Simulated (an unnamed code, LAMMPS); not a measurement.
# Glassy 75SiO2-21Na2O-4CoO (mol %) (71 atoms): cost and accuracy of settings, part 2 of 4

One fixed geometry of glassy 75SiO2-21Na2O-4CoO (mol %) (71 atoms) is solved on a ladder of settings. A setting counts as converged where the r.m.s. difference of forces stays under 1 % of the r.m.s. force.

unnamed code; Kohn-Sham DFT, PBE, PAW (set soft_2), plane waves.

The cell: 18 Si, 10 Na, 1 Co and 42 O. The quench rate of 30 K/ps is orders of magnitude faster than experiment. The network of bonds at the start is that of the classical potential that made the cell. Without a Hubbard term or exact exchange, open shells on Co are likely too delocalised.

So far. Step 3 (Plane-wave single point): The r.m.s. force component of 1.5 eV/Å and the pressure of 6.9 GPa set the scale for the differences below.

### 4. Cutoff 200 eV

A lower cutoff means fewer plane waves; the question is what that does to the forces. It goes from 420 to 200 eV.

input.yaml reads:

```yaml
crystal:
  lattice:
    - [9.92505, 0.0, 0.0]
    - [0.0, 9.92505, 0.0]
    - [0.0, 0.0, 9.92505]
  atoms:
    [... the 71 atom lines of step 3 ...]
magnetization:
  spin_polarized: true
kpoints:
  mp_grid: { grid: [2, 2, 2] }
hamiltonian:
  xc: pbe
scf:
  occupations: { method: gaussian, width: 0.025 }
output:
  forces: true
  stress: true
  populations: true
  dos:
    method: { smearing: { sigma: 0.15 } }
    de: 0.1
    projected: { site_lists: { Co: [Co], Na: [Na], O: [O], Si: [Si] } }
  eigenvalues: true
basis:
  ecutwfc: "200 eV"
```

Command:

```
dft run input.yaml --threads 8 --pin off --max-ram 15872MiB --backend cpu --events-out ev --progress --plain --runs-dir out
```

Numbers of over 12 decimals in the logs are rounded to 6 here.

Log:

```text
Warning: basis.ecutwfc = 200 eV is below the records' recommended 420 eV, and the density's cutoff is lower with it unless basis.ecutrho_ratio is high enough to keep the records' density cutoff: compare with a run at a higher cutoff
[...]
Crystal: 71 atoms, lattice volume = 977.683 Å³
Basis set: ecut = 200 eV, 6235 PW (Γ), exchange–correlation on 96×96×96 points (8 copies of the dense FFT grid, shifted against one another)
Bands: 288, of which v1, the nominal top of the filled ones, is band 216 counted from 1 (215 counted from 0)
Symmetry: 1 space group operations
[...]
k-points: 8
[...]
Starting moments: Σ|m| = 3 μB on 1 of 71 sites
[...]
SCF iter   1: F=—  HF=-55019.061474 eV  |F-HF|=—  |Δ(HF+E_count)|=         —  Δρ=7.31e-2 (↑7.31e-2 ↓6.12e-2)  dr2=9.85e1  dr2_m=3.63e0  M=-2.083 μB ∫|m|=2.558 μB  β_m=0.30  ethr=3.10e-3  ⟨swp⟩=6.2  Hψ=18309  notcnv=0  defer=392
[...]
SCF iter  20: F=-54998.959201 eV  HF=-54998.959201 eV  |F-HF|=2.59e-8  |Δ(HF+E_count)|=   1.34e-8  Δρ=1.77e-6 (↑1.77e-6 ↓7.32e-7)  dr2=3.90e-8  dr2_m=3.72e-9  M=-3.000 μB ∫|m|=3.648 μB  ethr=2.32e-11  ⟨swp⟩=13.2  Hψ=26052  notcnv=0
SCF 1 converged in 20 iterations: F = -54998.959201 eV  dr2 = 3.90e-8
[...]
SCF converged after 20 iterations
Magnetization: -3.0000 μB (214.0000 up, 217.0000 down)
Absolute magnetization: 3.6418 μB (∫|ρ↑−ρ↓|, with the PAW one-centre terms)
[...]
Per-site moments (μB) at R_I (Å): [(-5.8478292724843807e-5, 0.648040), (-8.813661081822178e-5, 0.636242), (-0.00167241, 0.628572), (-6.131111605002077e-5, 0.639454), (-2.121126833534677e-5, 0.641951), [...]
Free energy (F): -54998.959201 eV
[...]
Internal energy: -54998.959201 eV  (E = F + TS)
E sigma→0 (E₀):  -54998.959201 eV
Fermi energy:    4.188904 eV
[...]
--- Forces (eV/Å), atoms counted from 1 ---
  atom   1  Si    -0.16729077     0.36235400     1.37432659
  atom   2  Si    -1.58705490    -0.11217848     2.15465962
  atom   3  Si    -2.62373938    -2.07961351     0.16715674
  atom   4  Si    -0.52870782     0.76191945     0.90044322
  atom   5  Si    -1.30651691     1.89046355    -0.05608487
  atom   6  Si     0.84021810    -0.56342215     1.80297801
  atom   7  Si     2.72873714     1.12020492     0.35393998
  atom   8  Si    -1.81623130     2.05444636    -1.22382031
  atom   9  Si    -0.05003203    -1.25543579    -1.03918586
  atom  10  Si    -1.70295691     1.80248550     0.00413643
  atom  11  Si    -0.18030829    -1.33655590    -3.04503425
  atom  12  Si    -1.05598286    -0.92127736     0.24456243
  atom  13  Si     2.73198837    -0.17447409    -0.01092726
  atom  14  Si     2.41973175    -0.24259322    -1.16786447
[...]
atom  70  O     -0.16663238    -1.22405978    -1.50095152
  atom  71  O     -0.80232906     0.06485605    -0.11167060
  max |Σ_I F_I| component: 5.42e-3 eV/Å
--- Stress (GPa, compression-positive) ---
        8.965401       0.663345       0.611636
        0.663357       7.882575       0.537584
        0.611624       0.537571       6.359154
  P = ⅓ Tr σ = 7.7357 GPa (77.357 kbar)
--- Band table (eV; the first three rows and the last of 16) ---
[...]
--- Löwdin populations: 71 sites ---
  site symbol       q [e]    m [muB]
     0     Si      2.1461    -0.0001
     1     Si      2.1453    -0.0002
     2     Si      2.2581    -0.0027
[...]
70      O      6.8911    -0.0075
  spilling = 0.008718 (of n_electrons = 431.000000)
```

Run time: 52 s. Hardware: 8 threads of Arm Neoverse V2, shared host; peak memory 3.9 GiB.

The program notes that the cutoff lies under the one recommended for these potentials and the stability of the SCF solution was not settled.

Forces differ from the reference by 333 meV/Å r.m.s., 23 % of their size, far over a tolerance of 1 %; the energy by +4707 meV/atom, the pressure by +0.79 GPa and the gap by -0.15 eV. The setting is coarser than the default on purpose.

### 5. Functional LDA

LDA has no gradient correction and tends to overbind.

This step: Kohn-Sham DFT, LDA, PAW (set soft_2), plane waves (unnamed code).

input.yaml: that of step 4 with these lines changed.

```diff
@@ -12,3 +12,3 @@
 hamiltonian:
-  xc: pbe
+  xc: lda
 scf:
@@ -20,3 +20,3 @@
   dos:
-    method: { smearing: { sigma: 0.15 } }
+    method: { smearing: { sigma: 0.1 } }
     de: 0.1
@@ -24,3 +24 @@
   eigenvalues: true
-basis:
-  ecutwfc: "200 eV"
```

Log:

```text
[...]
Crystal: 71 atoms, lattice volume = 977.683 Å³
Basis set: ecut = 420 eV, 19213 PW (Γ)
Bands: 288, of which v1, the nominal top of the filled ones, is band 216 counted from 1 (215 counted from 0)
Symmetry: 1 space group operations
[...]
k-points: 8
[...]
Starting moments: Σ|m| = 3 μB on 1 of 71 sites
[...]
SCF iter   1: F=—  HF=-54109.426995 eV  |F-HF|=—  |Δ(HF+E_count)|=         —  Δρ=7.80e-2 (↑7.80e-2 ↓5.15e-2)  dr2=1.54e2  dr2_m=4.36e0  M=-1.731 μB ∫|m|=1.847 μB  β_m=0.30  ethr=3.10e-3  ⟨swp⟩=6.0  Hψ=19666  notcnv=0  defer=411
[...]
SCF iter   3: F=—  HF=-54081.880045 eV  |F-HF|=—  |Δ(HF+E_count)|=    1.00e1  Δρ=1.89e-2 (↑1.89e-2 ↓1.67e-2)  dr2=2.12e1  dr2_m=9.62e-2  M=-2.850 μB ∫|m|=2.888 μB  β_m=0.45  ethr=3.10e-3  ⟨swp⟩=2.1  Hψ=8625  notcnv=0  defer=1059
[...]
SCF iter   9: F=—  HF=-54074.667510 eV  |F-HF|=—  |Δ(HF+E_count)|=   1.76e-1  Δρ=2.31e-3 (↑2.29e-3 ↓2.31e-3)  dr2=3.08e-1  dr2_m=4.10e-4  M=-3.000 μB ∫|m|=3.065 μB  β_m=0.64  ethr=1.73e-4  ⟨swp⟩=2.8  Hψ=8331  notcnv=0  defer=1057
[...]
SCF iter  11: F=—  HF=-54074.581785 eV  |F-HF|=—  |Δ(HF+E_count)|=         —  Δρ=6.03e-4 (↑6.03e-4 ↓5.80e-4)  dr2=1.18e-2  dr2_m=4.70e-5  M=-3.000 μB ∫|m|=3.064 μB  β_m=0.82  ethr=1.22e-5  ⟨swp⟩=2.2  Hψ=8289  notcnv=0  defer=1065
[...]
SCF iter  18: F=—  HF=-54074.580434 eV  |F-HF|=—  |Δ(HF+E_count)|=   3.46e-7  Δρ=3.16e-6 (↑3.16e-6 ↓3.00e-6)  dr2=2.85e-7  dr2_m=1.44e-9  M=-3.000 μB ∫|m|=3.064 μB  β_m=0.65  ethr=2.19e-10  ⟨swp⟩=2.0  Hψ=8232  notcnv=0  defer=1065
SCF iter  19: F=-54074.580434 eV  HF=-54074.580434 eV  |F-HF|=2.40e-10  |Δ(HF+E_count)|=   2.03e-8  Δρ=1.64e-6 (↑1.64e-6 ↓7.21e-7)  dr2=4.02e-8  dr2_m=3.72e-9  M=-3.000 μB ∫|m|=3.064 μB  ethr=2.32e-11  ⟨swp⟩=14.8  Hψ=28717  notcnv=0
SCF 1 converged in 19 iterations: F = -54074.580434 eV  dr2 = 4.02e-8
[...]
SCF converged after 19 iterations
Magnetization: -3.0000 μB (214.0000 up, 217.0000 down)
Absolute magnetization: 3.0627 μB (∫|ρ↑−ρ↓|, with the PAW one-centre terms)
[...]
Per-site moments (μB) at R_I (Å): [(-1.960444152805164e-5, 0.648040), (-6.031852034543917e-5, 0.636242), (-0.00151687, 0.628572), (-2.629832672592096e-5, 0.639454), (-3.8055304276944672e-6, 0.641951), [...]
Free energy (F): -54074.580434 eV
[...]
Internal energy: -54074.580434 eV  (E = F + TS)
E sigma→0 (E₀):  -54074.580434 eV
Fermi energy:    4.548627 eV
[...]
Σ components = -54074.580434   (vs F -54074.580434, Δ=0.00e0)
--- Forces (eV/Å), atoms counted from 1 ---
  atom   1  Si    -0.17365708     0.45305600     1.63817227
  atom   2  Si    -1.94093373    -0.07746761     2.45767658
  atom   3  Si    -3.25565757    -1.89495625     0.49346475
  atom   4  Si    -0.87683776     0.83987762     1.05886780
[...]
atom  71  O     -0.76848126     0.15412584     0.11223323
  max |Σ_I F_I| component: 1.12e-4 eV/Å
--- Stress (GPa, compression-positive) ---
        1.519931       0.800990       0.751660
        0.800992       0.640845       0.073396
        0.751662       0.073395      -0.868111
  P = ⅓ Tr σ = 0.4309 GPa (4.309 kbar)
--- Band table (eV; the first three rows and the last of 16) ---
[...]
--- Löwdin populations: 71 sites ---
  site symbol       q [e]    m [muB]
     0     Si      2.2691     0.0000
     1     Si      2.2712    -0.0001
     2     Si      2.3814    -0.0016
[...]
70      O      6.8045    -0.0035
  spilling = 0.010738 (of n_electrons = 431.000000)
```

It took 2.1 min on 8 threads; peak memory 10 GiB.

Forces differ from the reference by 168 meV/Å r.m.s., 11 % of their size; the pressure by -6.5 GPa and the gap by -0.64 eV.

### 6. Dispersion D3(BJ)+ATM

Semilocal functionals miss long-range dispersion, so a term for it is added. Such a term doesn't depend on the density, so the levels stay.

This step: Kohn-Sham DFT, PBE+D3(BJ) with three-body term, PAW (set soft_2), plane waves (unnamed code).

input.yaml: that of step 5 with these lines changed.

```diff
@@ -12,3 +12,4 @@
 hamiltonian:
-  xc: lda
+  xc: pbe
+  dispersion: d3bjatm
 scf:
```

Log:

```text
[...]
Crystal: 71 atoms, lattice volume = 977.683 Å³
Basis set: ecut = 420 eV, 19213 PW (Γ), exchange–correlation on 144×144×144 points (8 copies of the dense FFT grid, shifted against one another)
Bands: 288, of which v1, the nominal top of the filled ones, is band 216 counted from 1 (215 counted from 0)
Symmetry: 1 space group operations
[...]
k-points: 8
[...]
Starting moments: Σ|m| = 3 μB on 1 of 71 sites
[...]
SCF iter   1: F=—  HF=-55380.034368 eV  |F-HF|=—  |Δ(HF+E_count)|=         —  Δρ=7.93e-2 (↑7.93e-2 ↓5.57e-2)  dr2=1.64e2  dr2_m=3.89e0  M=-1.826 μB ∫|m|=1.931 μB  β_m=0.30  ethr=3.10e-3  ⟨swp⟩=6.0  Hψ=19659  notcnv=0  defer=374
[...]
SCF iter   4: F=—  HF=-55343.547971 eV  |F-HF|=—  |Δ(HF+E_count)|=    5.69e0  Δρ=6.51e-3 (↑6.51e-3 ↓6.40e-3)  dr2=2.26e0  dr2_m=2.56e-2  M=-3.000 μB ∫|m|=3.066 μB  β_m=0.62  ethr=3.10e-3  ⟨swp⟩=2.6  Hψ=7961  notcnv=0  defer=1063
[...]
SCF iter  15: F=—  HF=-55343.229142 eV  |F-HF|=—  |Δ(HF+E_count)|=   1.85e-7  Δρ=3.09e-6 (↑3.09e-6 ↓1.90e-6)  dr2=1.19e-7  dr2_m=1.24e-8  M=-3.000 μB ∫|m|=3.067 μB  β_m=0.78  ethr=7.34e-11  ⟨swp⟩=2.0  Hψ=8056  notcnv=0  defer=1071
SCF iter  16: F=-55343.229142 eV  HF=-55343.229142 eV  |F-HF|=3.18e-8  |Δ(HF+E_count)|=   1.74e-8  Δρ=2.68e-6 (↑2.68e-6 ↓1.09e-6)  dr2=6.44e-8  dr2_m=1.02e-8  M=-3.000 μB ∫|m|=3.067 μB  ethr=2.32e-11  ⟨swp⟩=14.8  Hψ=27722  notcnv=0
SCF 1 converged in 16 iterations: F = -55343.229142 eV  dr2 = 6.44e-8
[...]
SCF converged after 16 iterations
Magnetization: -3.0000 μB (214.0000 up, 217.0000 down)
Absolute magnetization: 3.0658 μB (∫|ρ↑−ρ↓|, with the PAW one-centre terms)
[...]
Per-site moments (μB) at R_I (Å): [(-2.102163477632847e-5, 0.648040), (-6.05793067969193e-5, 0.636242), (-0.00146775, 0.628572), (-2.8689736306136297e-5, 0.639454), (-3.5866983311702895e-6, 0.641951), [...]
Free energy (F): -55343.229142 eV
[...]
Internal energy: -55343.229142 eV  (E = F + TS)
E sigma→0 (E₀):  -55343.229142 eV
Fermi energy:    4.963903 eV
[...]
Σ components = -55343.229142   (vs F -55343.229142, Δ=0.00e0)
--- Forces (eV/Å), atoms counted from 1 ---
  atom   1  Si    -0.14284515     0.50971929     1.68070148
  atom   2  Si    -1.94660987    -0.01750252     2.51688851
  atom   3  Si    -3.29398662    -1.96336002     0.58406510
  atom   4  Si    -1.00372538     0.81844337     0.99359443
[...]
atom  71  O     -0.96277595     0.03312753     0.12003023
  max |Σ_I F_I| component: 5.63e-5 eV/Å
--- Stress (GPa, compression-positive) ---
        6.436800       0.879399       0.697138
        0.879403       5.519617       0.151905
        0.697090       0.151893       3.937193
  P = ⅓ Tr σ = 5.2979 GPa (52.979 kbar)
--- Band table (eV; the first three rows and the last of 16) ---
[...]
--- Löwdin populations: 71 sites ---
  site symbol       q [e]    m [muB]
     0     Si      2.2239    -0.0000
     1     Si      2.2253    -0.0001
     2     Si      2.3391    -0.0020
[...]
70      O      6.8300    -0.0029
  spilling = 0.010447 (of n_electrons = 431.000000)
```

Wall time 2 min (8 threads); peak memory 10 GiB; 15 min of CPU time.

Forces differ from the reference by 8.6 meV/Å r.m.s., 0.58 % of their size; the pressure by -1.7 GPa.

### 7. Cutoff 250 eV

A lower cutoff means fewer plane waves; the question is what that does to the forces. It goes from 420 to 250 eV.

This step: Kohn-Sham DFT, PBE, PAW (set soft_2), plane waves (unnamed code).

input.yaml: that of step 6 with these lines changed.

```diff
@@ -13,3 +13,2 @@
   xc: pbe
-  dispersion: d3bjatm
 scf:
@@ -21,3 +20,3 @@
   dos:
-    method: { smearing: { sigma: 0.1 } }
+    method: { smearing: { sigma: 0.08 } }
     de: 0.1
@@ -25 +24,3 @@
   eigenvalues: true
+basis:
+  ecutwfc: "250 eV"
```

Log:

```text
[...]
Crystal: 71 atoms, lattice volume = 977.683 Å³
Basis set: ecut = 250 eV, 8733 PW (Γ), exchange–correlation on 108×108×108 points (8 copies of the dense FFT grid, shifted against one another)
Bands: 288, of which v1, the nominal top of the filled ones, is band 216 counted from 1 (215 counted from 0)
Symmetry: 1 space group operations
[...]
k-points: 8
[...]
Starting moments: Σ|m| = 3 μB on 1 of 71 sites
[...]
SCF iter   1: F=—  HF=-55273.621436 eV  |F-HF|=—  |Δ(HF+E_count)|=         —  Δρ=7.36e-2 (↑7.36e-2 ↓4.87e-2)  dr2=1.35e2  dr2_m=4.25e0  M=-1.796 μB ∫|m|=2.077 μB  β_m=0.30  ethr=3.10e-3  ⟨swp⟩=6.0  Hψ=19337  notcnv=0  defer=342
[...]
SCF iter  20: F=-55246.643411 eV  HF=-55246.643411 eV  |F-HF|=1.38e-8  |Δ(HF+E_count)|=   1.78e-8  Δρ=1.17e-6 (↑1.17e-6 ↓9.11e-7)  dr2=2.47e-8  dr2_m=1.03e-9  M=-3.000 μB ∫|m|=3.341 μB  ethr=2.32e-11  ⟨swp⟩=13.6  Hψ=26530  notcnv=0
SCF 1 converged in 20 iterations: F = -55246.643411 eV  dr2 = 2.47e-8
[...]
SCF converged after 20 iterations
Magnetization: -3.0000 μB (214.0000 up, 217.0000 down)
Absolute magnetization: 3.3376 μB (∫|ρ↑−ρ↓|, with the PAW one-centre terms)
[...]
Per-site moments (μB) at R_I (Å): [(-2.2924505777566482e-5, 0.648040), (-7.199082623309649e-5, 0.636242), (-0.00152344, 0.628572), (-3.315230705999564e-5, 0.639454), (-9.69041238805524e-6, 0.641951), [...]
Free energy (F): -55246.643411 eV
[...]
Internal energy: -55246.643411 eV  (E = F + TS)
E sigma→0 (E₀):  -55246.643411 eV
Fermi energy:    4.637247 eV
[...]
--- Forces (eV/Å), atoms counted from 1 ---
  atom   1  Si    -0.15301298     0.47758561     1.63689788
  atom   2  Si    -1.83437811    -0.00011252     2.38553491
  atom   3  Si    -3.07221579    -1.98399556     0.53804067
  atom   4  Si    -0.96909405     0.81115290     0.93235329
  atom   5  Si    -1.49463765     2.15543574     0.02758859
  atom   6  Si     1.23129982    -0.45508353     2.28791909
  atom   7  Si     2.76980154     1.36329833     0.50530535
  atom   8  Si    -1.88400486     2.06462523    -1.33594029
  atom   9  Si    -0.08464055    -1.41754365    -1.00470488
  atom  10  Si    -2.00538212     2.25551062     0.09284405
  atom  11  Si    -0.23553349    -1.82230322    -3.91786639
  atom  12  Si    -1.30630905    -0.97902937     0.37422239
  atom  13  Si     3.17847979    -0.30281954    -0.04240609
  atom  14  Si     2.77251452    -0.47676139    -1.19540792
[...]
atom  70  O     -0.35562619    -1.85865502    -1.62675994
  atom  71  O     -1.16324103    -0.04055407     0.13610555
  max |Σ_I F_I| component: 6.59e-4 eV/Å
--- Stress (GPa, compression-positive) ---
        9.548697       0.860065       0.739349
        0.860075       8.794098      -0.044401
        0.739337      -0.044412       7.264573
  P = ⅓ Tr σ = 8.5358 GPa (85.358 kbar)
--- Band table (eV; the first three rows and the last of 16) ---
[...]
--- Löwdin populations: 71 sites ---
  site symbol       q [e]    m [muB]
     0     Si      2.1893    -0.0000
     1     Si      2.1894    -0.0002
     2     Si      2.3052    -0.0019
[...]
70      O      6.8614    -0.0036
  spilling = 0.009175 (of n_electrons = 431.000000)
```

Wall time 71 s (8 threads); peak memory 5.2 GiB; 9.3 min of CPU time.

Forces differ from the reference by 140 meV/Å r.m.s., 9.5 % of their size, far over a tolerance of 1 %; the energy by +1219 meV/atom, the pressure by +1.6 GPa and the gap by -0.033 eV. The setting is coarser than the default on purpose.

### 8. Functional BLYP

BLYP pairs Becke exchange with LYP correlation, a common choice for molecules and liquids; it tends to underbind solids.

This step: Kohn-Sham DFT, BLYP, PAW (set soft_2), plane waves (unnamed code).

input.yaml: that of step 7 with these lines changed.

```diff
@@ -12,3 +12,3 @@
 hamiltonian:
-  xc: pbe
+  xc: blyp
 scf:
@@ -20,3 +20,3 @@
   dos:
-    method: { smearing: { sigma: 0.08 } }
+    method: { smearing: { sigma: 0.1 } }
     de: 0.1
@@ -24,3 +24 @@
   eigenvalues: true
-basis:
-  ecutwfc: "250 eV"
```

Log:

```text
[...]
Crystal: 71 atoms, lattice volume = 977.683 Å³
Basis set: ecut = 420 eV, 19213 PW (Γ), exchange–correlation on 144×144×144 points (8 copies of the dense FFT grid, shifted against one another)
Bands: 288, of which v1, the nominal top of the filled ones, is band 216 counted from 1 (215 counted from 0)
Symmetry: 1 space group operations
[...]
k-points: 8
[...]
Starting moments: Σ|m| = 3 μB on 1 of 71 sites
[...]
SCF iter   1: F=—  HF=-55568.078315 eV  |F-HF|=—  |Δ(HF+E_count)|=         —  Δρ=8.20e-2 (↑8.20e-2 ↓6.07e-2)  dr2=1.81e2  dr2_m=3.68e0  M=-1.857 μB ∫|m|=1.958 μB  β_m=0.30  ethr=3.10e-3  ⟨swp⟩=6.1  Hψ=19771  notcnv=0  defer=347
[...]
SCF iter   4: F=—  HF=-55524.939152 eV  |F-HF|=—  |Δ(HF+E_count)|=    3.30e0  Δρ=1.25e-2 (↑1.25e-2 ↓8.88e-3)  dr2=4.35e0  dr2_m=1.27e-1  M=-3.000 μB ∫|m|=3.071 μB  β_m=0.57  ethr=3.10e-3  ⟨swp⟩=2.8  Hψ=8434  notcnv=0  defer=1067
[...]
SCF iter  15: F=—  HF=-55523.895371 eV  |F-HF|=—  |Δ(HF+E_count)|=   4.07e-7  Δρ=3.14e-6 (↑3.14e-6 ↓2.24e-6)  dr2=1.45e-7  dr2_m=1.12e-8  M=-3.000 μB ∫|m|=3.069 μB  β_m=0.72  ethr=8.60e-11  ⟨swp⟩=2.0  Hψ=8056  notcnv=0  defer=1074
SCF iter  16: F=-55523.895371 eV  HF=-55523.895371 eV  |F-HF|=7.28e-12  |Δ(HF+E_count)|=   1.45e-8  Δρ=1.80e-6 (↑1.80e-6 ↓8.65e-7)  dr2=2.51e-8  dr2_m=5.45e-9  M=-3.000 μB ∫|m|=3.069 μB  ethr=2.32e-11  ⟨swp⟩=14.8  Hψ=27601  notcnv=0
SCF 1 converged in 16 iterations: F = -55523.895371 eV  dr2 = 2.51e-8
[...]
SCF converged after 16 iterations
Magnetization: -3.0000 μB (214.0000 up, 217.0000 down)
Absolute magnetization: 3.0674 μB (∫|ρ↑−ρ↓|, with the PAW one-centre terms)
[...]
Per-site moments (μB) at R_I (Å): [(-2.040571453661359e-5, 0.648040), (-5.8800853340240924e-5, 0.636242), (-0.00145008, 0.628572), (-2.7574954085796496e-5, 0.639454), (-3.3348371481207982e-6, [...]
Free energy (F): -55523.895371 eV
[...]
Internal energy: -55523.895371 eV  (E = F + TS)
E sigma→0 (E₀):  -55523.895371 eV
Fermi energy:    5.166240 eV
[...]
Σ components = -55523.895371   (vs F -55523.895371, Δ=0.00e0)
--- Forces (eV/Å), atoms counted from 1 ---
  atom   1  Si    -0.18765143     0.47814895     1.57723005
  atom   2  Si    -1.91983371    -0.06303730     2.51185677
  atom   3  Si    -3.24927548    -1.90464795     0.54276744
  atom   4  Si    -0.99824477     0.82259131     0.95579390
[...]
atom  71  O     -0.97806493     0.03063671     0.11213554
  max |Σ_I F_I| component: 9.33e-5 eV/Å
--- Stress (GPa, compression-positive) ---
        9.273439       0.883701       0.633729
        0.883670       8.453848       0.144095
        0.633752       0.144130       6.856631
  P = ⅓ Tr σ = 8.1946 GPa (81.946 kbar)
--- Band table (eV; the first three rows and the last of 16) ---
[...]
--- Löwdin populations: 71 sites ---
  site symbol       q [e]    m [muB]
     0     Si      2.2025    -0.0000
     1     Si      2.2042    -0.0001
     2     Si      2.3130    -0.0015
[...]
70      O      6.8421    -0.0030
  spilling = 0.010253 (of n_electrons = 431.000000)
```

Elapsed: 2 min, on 8 threads; peak memory 10 GiB; 15 min of CPU time.

Forces differ from the reference by 36 meV/Å r.m.s., 2.4 % of their size; the pressure by +1.2 GPa and the gap by +0.024 eV.

[end of part 2 of 4]

[Logs are printed without paths, hosts, clocks, repeated set-up lines and the standing remarks that a program may print on its own settings, such as how far it seeks lower states.]

[Hosts, paths, dates, database ids (printed as entryN), source tags and the programs' standing remarks are cut or masked in the printed files.]
